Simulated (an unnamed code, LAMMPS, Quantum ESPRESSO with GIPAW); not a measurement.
# NMR parameters of a model of amorphous phosphorus-doped silica, P4Si11O32

Wanted: shifts and quadrupolar couplings for each kind of site, and the spectra that follow. The system is an amorphous phosphorus-doped silica of 47 atoms, P4Si11O32.

## 1. A classical quench

A glass has no crystal structure to start from, so one is made by melting and cooling. A pair potential does this in seconds, where DFT would need days.

11 SiO2 and 2 P2O5 are placed at random in a cube, melted at 2200 K and cooled at 100 K/ps under a pair potential with partial charges, then annealed from 600 K and put through a short minimisation. The parameters are a working set for making starting structures, not a validated force field for this composition.

glass.data

```
glass

47 atoms
3 atom types

0 8.8408 xlo xhi
0 8.8408 ylo yhi
0 8.8408 zlo zhi

Masses

1 30.974 # P
2 28.085 # Si
3 15.999 # O

Atoms # charge

1 1 3.0000 6.0108 2.5306 6.1733
2 1 3.0000 6.4875 7.2632 6.8059
3 1 3.0000 4.2939 3.6856 8.7068
4 1 3.0000 2.4266 8.0153 4.7838
5 2 2.4000 1.4562 5.4666 7.4266
6 2 2.4000 5.6795 4.9317 1.3581
7 2 2.4000 4.7381 0.5521 5.6363
8 2 2.4000 3.4828 8.1200 7.3132
9 2 2.4000 3.4076 7.9637 0.2603
10 2 2.4000 0.5853 1.0038 8.7372
11 2 2.4000 6.8589 1.0023 7.6101
12 2 2.4000 7.1468 1.6379 4.1267
13 2 2.4000 4.8161 4.2149 2.7571
14 2 2.4000 6.3241 6.0268 5.1832
15 2 2.4000 0.0716 1.3941 2.6607
16 3 -1.2000 6.2419 4.4675 6.0819
17 3 -1.2000 7.8876 0.1821 4.8937
18 3 -1.2000 2.2083 0.2062 8.2700
19 3 -1.2000 2.9863 3.4381 1.9841
20 3 -1.2000 1.5141 2.4956 3.0099
21 3 -1.2000 3.1418 1.3923 5.6788
22 3 -1.2000 5.7398 7.6535 4.3519
23 3 -1.2000 6.5427 3.4201 8.0289
24 3 -1.2000 0.1618 8.3876 6.2108
[... 20 lines left out ...]
45 3 -1.2000 8.1911 8.5712 0.8296
46 3 -1.2000 8.4649 6.9777 7.4246
47 3 -1.2000 2.5860 4.0527 8.2621
```

in.glass

```
units metal
atom_style charge
boundary p p p
read_data glass.data
pair_style hybrid/overlay coul/dsf 0.25 8.0 pedone 5.5
pair_coeff * * coul/dsf
pair_coeff 1 1 pedone 0 1 1 20 # P-P
pair_coeff 1 2 pedone 0 1 1 20 # P-Si
pair_coeff 1 3 pedone 0.831326 2.585833 1.80079 1 # P-O
pair_coeff 2 2 pedone 0 1 1 20 # Si-Si
pair_coeff 2 3 pedone 0.340554 2.0067 2.1 1 # Si-O
pair_coeff 3 3 pedone 0.042395 1.379316 3.618701 22 # O-O
neigh_modify every 1 delay 0 check yes one 4000
minimize 1e-6 1e-6 300 3000
reset_timestep 0
timestep 0.001
velocity all create 2200 5354 mom yes rot yes
thermo_style custom step temp pe press vol density
thermo 5000
fix 1 all nvt temp 2200 2200 0.1
run 20000
unfix 1
timestep 0.002
thermo 791
dump 1 all custom 1900 quench.dump id type xs ys zs
dump_modify 1 sort id
fix 2 all nvt temp 2200 300 0.1
run 9500
unfix 2
undump 1
thermo 2500
fix 3 all npt temp 600 300 0.1 iso 1.0 1.0 1.0
run 15000
unfix 3
fix 4 all box/relax iso 0.0
minimize 1e-10 1e-8 2000 20000
write_dump all custom final.dump id type xs ys zs modify sort id
```

Started as:

```bash
> lmp -in in.glass -log none -nocite
```

Numbers of over 12 decimals in the logs are rounded to 6 here.

Log:

```text
LAMMPS
  orthogonal box = (0 0 0) to (8.8408 8.8408 8.8408)
  47 atoms
   Step          Temp          E_pair         E_mol          TotEng         Press
         0   0             -290.61692      0             -290.61692      374613.98
       120   0             -895.74008      0             -895.74008     -22698.777
Minimization stats:
  Stopping criterion = linesearch alpha is zero
  Energy initial, next-to-last, final =
     -290.616915130721  -895.740084565561  -895.740084565561
   Step          Temp          PotEng         Press          Volume        Density
         0   2200          -895.74008     -2478.3861      690.99467      2.2704596
      5000   2279.5977     -891.22268     -20515.862      690.99467      2.2704596
     10000   2162.0436     -893.13814     -44102.511      690.99467      2.2704596
     15000   2277.1074     -891.22595     -17870.728      690.99467      2.2704596
     20000   2264.2643     -895.17951     -15869.801      690.99467      2.2704596
   Step          Temp          PotEng         Press          Volume        Density
     20000   2264.2643     -895.17951     -15869.801      690.99467      2.2704596
     20566   2127.242      -893.47788      13616.009      690.99467      2.2704596
     21357   1559.1835     -895.72665     -23837.626      690.99467      2.2704596
     22148   1849.8272     -895.15992      40730.652      690.99467      2.2704596
     22939   1695.8818     -897.82512     -14353.793      690.99467      2.2704596
     23730   1772.5492     -897.71308     -9078.519       690.99467      2.2704596
     24521   1105.698      -898.38649     -34582.373      690.99467      2.2704596
     25312   1009.0174     -900.17978     -23419.713      690.99467      2.2704596
     26103   1239.5868     -901.04221     -12461.176      690.99467      2.2704596
     26894   668.95206     -901.65386     -48275.378      690.99467      2.2704596
     27685   810.01514     -902.88111     -15493.994      690.99467      2.2704596
     28476   492.40243     -904.8085      -4382.7525      690.99467      2.2704596
     29267   292.01443     -905.50283     -12724.257      690.99467      2.2704596
     29500   351.68603     -905.72952     -15269.468      690.99467      2.2704596
   Step          Temp          PotEng         Press          Volume        Density
     29500   351.68603     -905.72952     -15269.468      690.99467      2.2704596
     30000   559.76213     -903.23744     -900.14025      643.21602      2.4391114
     32500   558.71084     -904.79209      9310.0069      654.23403      2.3980341
     35000   505.64269     -904.72617     -7348.6108      650.91368      2.4102666
     37500   442.34934     -904.67066     -7860.0389      680.7755       2.3045417
     40000   313.7131      -905.14283     -4617.2431      673.44723      2.3296191
     42500   358.82899     -905.50157     -3214.5847      653.85919      2.3994088
     44500   302.24865     -906.27451      11929.359      647.45357      2.4231475
WARNING: Energy due to 1 extra global DOFs will be included in minimizer energies
   Step          Temp          PotEng         Press          Volume        Density
     44500   302.24865     -906.27451      11929.359      647.45357      2.4231475
     44506   302.24865     -906.27609      11470.097      647.59943      2.4226017
Minimization stats:
  Stopping criterion = energy tolerance
  Energy initial, next-to-last, final =
     -906.274510828801  -906.276086560035    -906.2760866245
```

## 2. Relaxing the model

NMR parameters follow bond lengths and angles closely, so the start is relaxed by DFT first. Cell and atoms are free.

This step: DFT, PBE, plane waves, PAW, scalar-relativistic, relaxation; PAW set soft_1 (unnamed code).

input.yaml

```yaml
crystal:
  lattice:
    - [8.6517139761, 0.0, 0.0]
    - [0.0, 8.6517139761, 0.0]
    - [0.0, 0.0, 8.6517139761]
  atoms:
    - { symbol: P, position: [0.648415, 0.46775, 0.899145] }
    - { symbol: P, position: [0.763918, 0.739441, 0.731184] }
    - { symbol: P, position: [0.252275, 0.388395, 0.164001] }
    - { symbol: P, position: [0.169317, 0.964311, 0.376327] }
    - { symbol: Si, position: [0.303682, 0.452219, 0.737915] }
    - { symbol: Si, position: [0.697169, 0.62428, 0.225621] }
    - { symbol: Si, position: [0.745898, 0.198348, 0.54038] }
    - { symbol: Si, position: [0.252733, 0.095272, 0.710847] }
    - { symbol: Si, position: [0.49961, 0.930225, 0.906966] }
    - { symbol: Si, position: [0.01294, 0.91084, 0.925673] }
    - { symbol: Si, position: [0.763101, 0.152579, 0.030754] }
    - { symbol: Si, position: [0.928485, 0.352484, 0.303464] }
    - { symbol: Si, position: [0.486929, 0.430405, 0.433193] }
    - { symbol: Si, position: [0.806502, 0.89449, 0.397226] }
    - { symbol: Si, position: [0.265408, 0.743879, 0.123841] }
    - { symbol: O, position: [0.487, 0.454632, 0.833352] }
    - { symbol: O, position: [0.907096, 0.293462, 0.473334] }
    - { symbol: O, position: [0.107586, 0.814074, 0.044214] }
    - { symbol: O, position: [0.371224, 0.357331, 0.293983] }
    - { symbol: O, position: [0.402436, 0.823371, 0.018808] }
    - { symbol: O, position: [0.770818, 0.134209, 0.702968] }
    - { symbol: O, position: [0.619068, 0.814109, 0.799465] }
    - { symbol: O, position: [0.72405, 0.322743, 0.952936] }
    - { symbol: O, position: [0.1212, 0.005829, 0.812427] }
    - { symbol: O, position: [0.090144, 0.382901, 0.231421] }
    - { symbol: O, position: [0.813236, 0.233578, 0.198623] }
    - { symbol: O, position: [0.234558, 0.009316, 0.533949] }
    - { symbol: O, position: [0.995973, 0.9159, 0.402791] }
    - { symbol: O, position: [0.411204, 0.025085, 0.785138] }
    - { symbol: O, position: [0.570705, 0.56672, 0.340743] }
    - { symbol: O, position: [0.605697, 0.313505, 0.50299] }
    - { symbol: O, position: [0.373766, 0.494583, 0.563762] }
    - { symbol: O, position: [0.174522, 0.088189, 0.260054] }
    - { symbol: O, position: [0.739514, 0.799332, 0.246763] }
    - { symbol: O, position: [0.28347, 0.563574, 0.135088] }
    - { symbol: O, position: [0.846944, 0.523768, 0.275229] }
    - { symbol: O, position: [0.191454, 0.572196, 0.79289] }
    - { symbol: O, position: [0.259909, 0.276112, 0.702539] }
    - { symbol: O, position: [0.779206, 0.770221, 0.5615] }
    - { symbol: O, position: [0.904459, 0.030361, 0.008548] }
    - { symbol: O, position: [0.66056, 0.571805, 0.048336] }
    - { symbol: O, position: [0.734377, 0.041826, 0.437668] }
    - { symbol: O, position: [0.248703, 0.820002, 0.301756] }
    - { symbol: O, position: [0.74345, 0.566978, 0.779458] }
    - { symbol: O, position: [0.609086, 0.054039, 0.011608] }
    - { symbol: O, position: [0.893971, 0.801398, 0.824699] }
    - { symbol: O, position: [0.261378, 0.305845, 0.012667] }
  symmetry: { detect: false }
kpoints:
  mp_grid: { grid: [2, 2, 2] }
scf:
  occupations: { method: fermi_dirac, width: 0.05 }
hamiltonian:
  xc: pbe
  pseudopotentials: { kind: paw, paw: { folder: soft_1 } }
output:
  forces: true
  stress: true
relax:
  f_tol: 0.04
  max_steps: 100
  escape_saddle: false
  cell: { stress_tol: 0.4, fix: [] }
```

Started as:

```bash
> dft run input.yaml --threads 4 --pin off --max-ram 16384MiB --backend cpu --events-out ev --progress --plain --runs-dir out
```

Log:

```text
Engine: dft, aarch64-unknown-linux-gnu
Pseudopotentials: kind: paw
Pseudopotential: P, paw, valence charge 5, recommended cutoff 420 eV (normal), soft_1/P.paw
Pseudopotential: Si, paw, valence charge 4, recommended cutoff 420 eV (normal), soft_1/Si.paw
Pseudopotential: O, paw, valence charge 6, recommended cutoff 420 eV (normal), soft_1/O.paw
Functional definition: PBE
  parameter kappa = 0.804
  parameter beta = 0.066725
  exchange = pbe_x(kappa = kappa, mu = beta*pi^2/3)
  correlation = pbe_c(beta = beta)
Crystal: 47 atoms, lattice volume = 647.599 Å³
Basis set: ecut = 420 eV, 12797 PW (Γ), exchange–correlation on 120×120×120 points (8 copies of the dense FFT grid, shifted against one another)
Bands: 175, of which v1, the nominal top of the filled ones, is band 128 counted from 1 (127 counted from 0)
Symmetry: 1 space group operations
k-points: 8
Non-local potential: P, projectors of the file, l = 0: 2, l = 1: 2, l = 2: 1
Non-local potential: Si, projectors of the file, l = 0: 2, l = 1: 2, l = 2: 1
Non-local potential: O, projectors of the file, l = 0: 2, l = 1: 2, l = 2: 1
PAW form: soft (Blöchl's): semilocal exchange-correlation on the pseudo side does not see the compensation charge
PAW one-centre angular grid: P, 110 points (default); XC on 64 Gauss nodes
PAW one-centre angular grid: Si, 110 points (default); XC on 64 Gauss nodes
PAW one-centre angular grid: O, 110 points (default); XC on 64 Gauss nodes
Initial density: superposition of atomic densities (chi_scale 0.1, normalization cell, long waves kept (reshape's long-wave potential 0.11 eV rms))
Initial wavefunctions: pseudopotential atomic-orbital guess
Functional: x = pbe(κ = 0.804, μ = 0.219515), c = pbe(β = 0.066725)
SCF iter   1: F=—  HF=-28236.069225 eV  |F-HF|=—  |Δ(HF+E_count)|=         —  Δρ=1.32e-1  dr2=1.04e2  ethr=3.10e-3  ⟨swp⟩=7.0  Hψ=7149  notcnv=0  defer=135
preconditioner: auto → Resta (q_TF=auto, 2.337 Å⁻¹)  ε∞=2.7  [insulator: Δε(μ)=6.053 eV  Ē_g=17.962 eV  σ=0.050 eV  W_gap=1.00  n_scr=146 (ndim 8)  ℏωp=23.3 eV  f_vac=0.121  D(μ)=0.00/eV (n_scr^D=0)  ε∞_Penn≈2.7]
SCF iter   2: F=—  HF=-28206.941030 eV  |F-HF|=—  |Δ(HF+E_count)|=    2.91e1  Δρ=4.45e-2  dr2=6.16e0  ethr=3.10e-3  ⟨swp⟩=4.8  Hψ=3464  notcnv=0  defer=332
SCF iter   3: F=—  HF=-28206.117289 eV  |F-HF|=—  |Δ(HF+E_count)|=   8.24e-1  Δρ=2.16e-2  dr2=1.96e0  ethr=2.41e-3  ⟨swp⟩=2.5  Hψ=1716  notcnv=0  defer=330
SCF iter   4: F=—  HF=-28206.077813 eV  |F-HF|=—  |Δ(HF+E_count)|=   3.95e-2  Δρ=1.04e-2  dr2=5.40e-1  ethr=7.67e-4  ⟨swp⟩=4.5  Hψ=2000  notcnv=0  defer=330
SCF iter   5: F=—  HF=-28205.961859 eV  |F-HF|=—  |Δ(HF+E_count)|=   1.16e-1  Δρ=1.83e-3  dr2=1.94e-2  ethr=2.11e-4  ⟨swp⟩=3.9  Hψ=2517  notcnv=0  defer=326
SCF iter   6: F=—  HF=-28205.975425 eV  |F-HF|=—  |Δ(HF+E_count)|=   1.36e-2  Δρ=1.20e-3  dr2=7.22e-3  ethr=7.57e-6  ⟨swp⟩=3.0  Hψ=2294  notcnv=0  defer=326
SCF iter   7: F=—  HF=-28205.974493 eV  |F-HF|=—  |Δ(HF+E_count)|=   9.32e-4  Δρ=3.37e-4  dr2=6.21e-4  ethr=2.82e-6  ⟨swp⟩=2.5  Hψ=1893  notcnv=0  defer=326
SCF iter   8: F=—  HF=-28205.974557 eV  |F-HF|=—  |Δ(HF+E_count)|=   6.40e-5  Δρ=1.12e-4  dr2=7.25e-5  ethr=2.43e-7  ⟨swp⟩=2.9  Hψ=2364  notcnv=0  defer=326
SCF iter   9: F=—  HF=-28205.973859 eV  |F-HF|=—  |Δ(HF+E_count)|=   6.99e-4  Δρ=6.16e-5  dr2=1.81e-5  ethr=2.83e-8  ⟨swp⟩=2.8  Hψ=2362  notcnv=0  defer=326
SCF iter  10: F=—  HF=-28205.973858 eV  |F-HF|=—  |Δ(HF+E_count)|=   2.57e-7  Δρ=1.55e-5  dr2=1.31e-6  ethr=7.08e-9  ⟨swp⟩=2.5  Hψ=2109  notcnv=0  defer=326
SCF iter  11: F=—  HF=-28205.973859 eV  |F-HF|=—  |Δ(HF+E_count)|=   7.37e-7  Δρ=6.19e-6  dr2=2.34e-7  ethr=5.13e-10  ⟨swp⟩=3.0  Hψ=2338  notcnv=0  defer=326
SCF iter  12: F=-28205.973859 eV  HF=-28205.973859 eV  |F-HF|=3.52e-8  |Δ(HF+E_count)|=   8.80e-8  Δρ=3.67e-6  dr2=7.18e-8  ethr=3.91e-11  ⟨swp⟩=6.0  Hψ=4881  notcnv=0
[...]
E sigma→0 (E₀):  -28210.961704 eV
Fermi energy:    5.516397 eV
--- Per-component energies (eV) ---
  E_band       = -1387.601355
  E_kinetic    = 6278.068042
  E_local      = -18080.902400  (includes V_loc(G=0)·N_el)
  E_nonlocal   = 2028.548007
  E_hartree    = 6787.226660
  E_xc         = -3219.854399
  E_vxc        = -3714.867052  (∫ρ·V_xc dr)
  E_paw        = -13095.827236  (= ΣΔE_a)
  E_vpaw       = -1472.925629  (= ΣTr[D̂ρ^β])
  E_aug_tail   = 0.025965  (compensation charges beyond the density's cutoff)
  E_ewald      = -8908.246343
  E_smearing   = -0.000000  (= −TS)
  E_closure    = -0.000000  (closes the sum)
  Σ components = -28210.961704   (vs F -28210.961704, Δ=0.00e0)
--- Forces (eV/Å), atoms counted from 1 ---
  atom   1  P      0.00980885     0.01904871    -0.00633278
  atom   2  P      0.00674329    -0.01035054     0.00345800
  atom   3  P     -0.00720305     0.00751778     0.01453972
  atom   4  P     -0.00100773    -0.00976045     0.01424059
  atom   5  Si    -0.01713782     0.00241175     0.00093384
  atom   6  Si    -0.01004921    -0.00051417    -0.00238712
  atom   7  Si    -0.00698309    -0.00140522     0.00754469
  atom   8  Si     0.00083156    -0.00178012     0.00159308
  atom   9  Si     0.00474144    -0.00807163    -0.00109816
  atom  10  Si    -0.00407114    -0.00345994    -0.00241263
  atom  11  Si    -0.00237306     0.00155789     0.00003568
  atom  12  Si    -0.00266815     0.00570625    -0.00502244
  atom  13  Si     0.00524585    -0.00032668    -0.01183170
  atom  14  Si    -0.00279040    -0.00386855    -0.00530852
[...]
atom  43  O     -0.00275258     0.00207363     0.00536918
  atom  44  O      0.00028778     0.00650994    -0.00023726
  atom  45  O     -0.00317796    -0.00173935     0.00326350
  atom  46  O     -0.00083399     0.00239363    -0.00241786
  atom  47  O     -0.00117188    -0.00546711    -0.00941641
  max |Σ_I F_I| component: 2.24e-5 eV/Å
--- Stress (GPa, compression-positive) ---
        0.039649      -0.022552      -0.034808
       -0.022563       0.040472       0.000291
       -0.034807       0.000301       0.014399
  P = ⅓ Tr σ = 0.0315 GPa (0.315 kbar)
--- Relaxed structure (21 steps of the walk, 20 accepted, 2 SCFs on fresh bases) ---
  F+E_penalty+E_count = -28210.96170389 eV   max|allowed force component| = 1.905e-2 eV/Å   (the final SCF, on the basis selected at the relaxed cell)
  cell:  # Å, volume = 646.3790 Å³
    - [8.868228, -0.266658, -0.240505]
    - [-0.266658, 8.789094, 0.029035]
    - [-0.240505, 0.029035, 8.307046]
  atoms:
    - { symbol: P, position: [0.597567, 0.481311, 0.910167] }
    - { symbol: P, position: [0.741664, 0.735503, 0.751047] }
    - { symbol: P, position: [0.249753, 0.398386, 0.171857] }
    - { symbol: P, position: [0.160032, 0.957943, 0.371847] }
    - { symbol: Si, position: [0.283676, 0.452019, 0.711576] }
    - { symbol: Si, position: [0.722557, 0.614353, 0.237019] }
    - { symbol: Si, position: [0.761739, 0.205847, 0.557618] }
    - { symbol: Si, position: [0.255841, 0.082553, 0.703622] }
    - { symbol: Si, position: [0.515768, 0.939127, 0.923901] }
    - { symbol: Si, position: [0.016514, 0.913581, 0.912400] }
    - { symbol: Si, position: [0.788200, 0.169602, -0.043234] }
    - { symbol: Si, position: [0.933653, 0.361597, 0.272289] }
    - { symbol: Si, position: [0.495713, 0.407363, 0.434223] }
    - { symbol: Si, position: [0.826862, 0.878147, 0.431779] }
    - { symbol: Si, position: [0.270632, 0.759801, 0.128791] }
    - { symbol: O, position: [0.432723, 0.494185, 0.861101] }
    - { symbol: O, position: [0.883987, 0.302041, 0.449971] }
    - { symbol: O, position: [0.121486, 0.810250, 0.027971] }
    - { symbol: O, position: [0.391473, 0.340360, 0.275315] }
    - { symbol: O, position: [0.424355, 0.834327, 0.052417] }
    - { symbol: O, position: [0.803714, 0.192557, 0.751005] }
    - { symbol: O, position: [0.607874, 0.823528, 0.801685] }
    - { symbol: O, position: [0.645749, 0.323786, 0.934592] }
    - { symbol: O, position: [0.106863, -0.010186, 0.766696] }
    - { symbol: O, position: [0.118759, 0.389257, 0.292425] }
    - { symbol: O, position: [0.861744, 0.268340, 0.117700] }
    - { symbol: O, position: [0.264119, 0.017549, 0.518392] }
    - { symbol: O, position: [1.011356, 0.876349, 0.445104] }
    - { symbol: O, position: [0.405771, 0.024474, 0.799159] }
[...]
- { symbol: O, position: [0.254160, 0.822440, 0.314167] }
    - { symbol: O, position: [0.698611, 0.559799, 0.768907] }
    - { symbol: O, position: [0.641347, 0.053596, 0.00837897] }
    - { symbol: O, position: [0.889775, 0.771122, 0.847383] }
    - { symbol: O, position: [0.219066, 0.316893, 0.019518] }
[key lines of the parts left out:]
SCF converged after 4 iterations
Free energy (F): -28210.961704 eV
```

Run time: 6.5 min. Hardware: 4 threads of Arm Neoverse V1, shared host; peak memory 2.6 GiB.

Step by step (22 of 23):

```csv
step,energy less that of the first step (eV),largest force component (eV/Å),pressure (GPa),volume (Å³)
1,0.0000,5.3246,5.04,647.60
2,-1.8578,2.6263,2.39,655.79
3,-3.7242,1.0057,1.24,664.11
4,-4.1362,1.0773,0.35,656.44
5,-4.4308,0.6808,-0.62,652.33
6,-4.6374,0.4274,0.64,645.03
7,-4.7855,0.3359,-0.17,644.08
8,-4.8507,0.1705,0.00,643.82
9,-4.8560,0.3751,-0.05,644.07
10,-4.8635,0.2018,0.26,643.52
11,-4.8775,0.2077,-0.04,643.20
13,-4.9114,0.1449,-0.09,644.39
14,-4.9272,0.1285,-0.02,645.16
15,-4.8611,1.2675,-0.82,644.62
16,-4.9294,0.0878,-0.05,644.40
17,-4.9336,0.0440,0.01,644.73
18,-4.9339,0.0172,0.01,644.87
19*,-4.9795,0.0177,0.11,644.87
20,-4.9832,0.0982,0.07,645.80
21,-4.9814,0.0452,-0.04,647.18
22,-4.9839,0.0188,0.02,646.38
23*,-4.9878,0.0190,0.03,646.38
```

Relaxation steps marked * repeat the geometry before them on a plane-wave basis chosen anew for their cell, so energy and pressure can jump there. Other such steps can lie between the rows shown. Relaxation step 15 was tried and not accepted.

| cell as run | before | after | change |
| --- | --- | --- | --- |
| a (Å) | 8.652 | 8.875 | +2.6 % |
| b (Å) | 8.652 | 8.793 | +1.6 % |
| c (Å) | 8.652 | 8.311 | -3.9 % |
| α (°) | 90.00 | 89.56 | -0.5 % |
| β (°) | 90.00 | 93.22 | +3.6 % |
| γ (°) | 90.00 | 93.46 | +3.8 % |
| volume (Å³/atom) | 13.78 | 13.75 | -0.2 % |

The atoms that moved most (Å, as changes of fractional coordinates times the final cell):

| atom | dx | dy | dz | length |
| --- | --- | --- | --- | --- |
| O26 | 0.440 | 0.290 | -0.683 | 0.863 |
| O23 | -0.690 | 0.030 | -0.134 | 0.704 |
| O21 | 0.265 | 0.505 | 0.393 | 0.693 |
| Si11 | 0.236 | 0.141 | -0.620 | 0.678 |
| O16 | -0.499 | 0.363 | 0.245 | 0.663 |
| O37 | -0.312 | -0.124 | -0.478 | 0.584 |
| O25 | 0.237 | 0.050 | 0.500 | 0.556 |
| O28 | 0.137 | -0.350 | 0.347 | 0.512 |

(Continued in part 2 of 3.)

[Banner, clock, file and message-heading lines were taken out of the pw.x and gipaw.x logs.]

[Logs are printed without paths, hosts, clocks, repeated set-up lines and the standing remarks that a program may print on its own settings, such as how far it seeks lower states.]

[Hosts, paths, dates, database ids (printed as entryN), source tags and the programs' standing remarks are cut or masked in the printed files.]

[Where a shifted k mesh is named, it is that of the shielding runs; field gradients and relaxations by the unnamed code can have run on the unshifted mesh.]

[This study's Quantum ESPRESSO runs used a patched development version (8.0dev).]
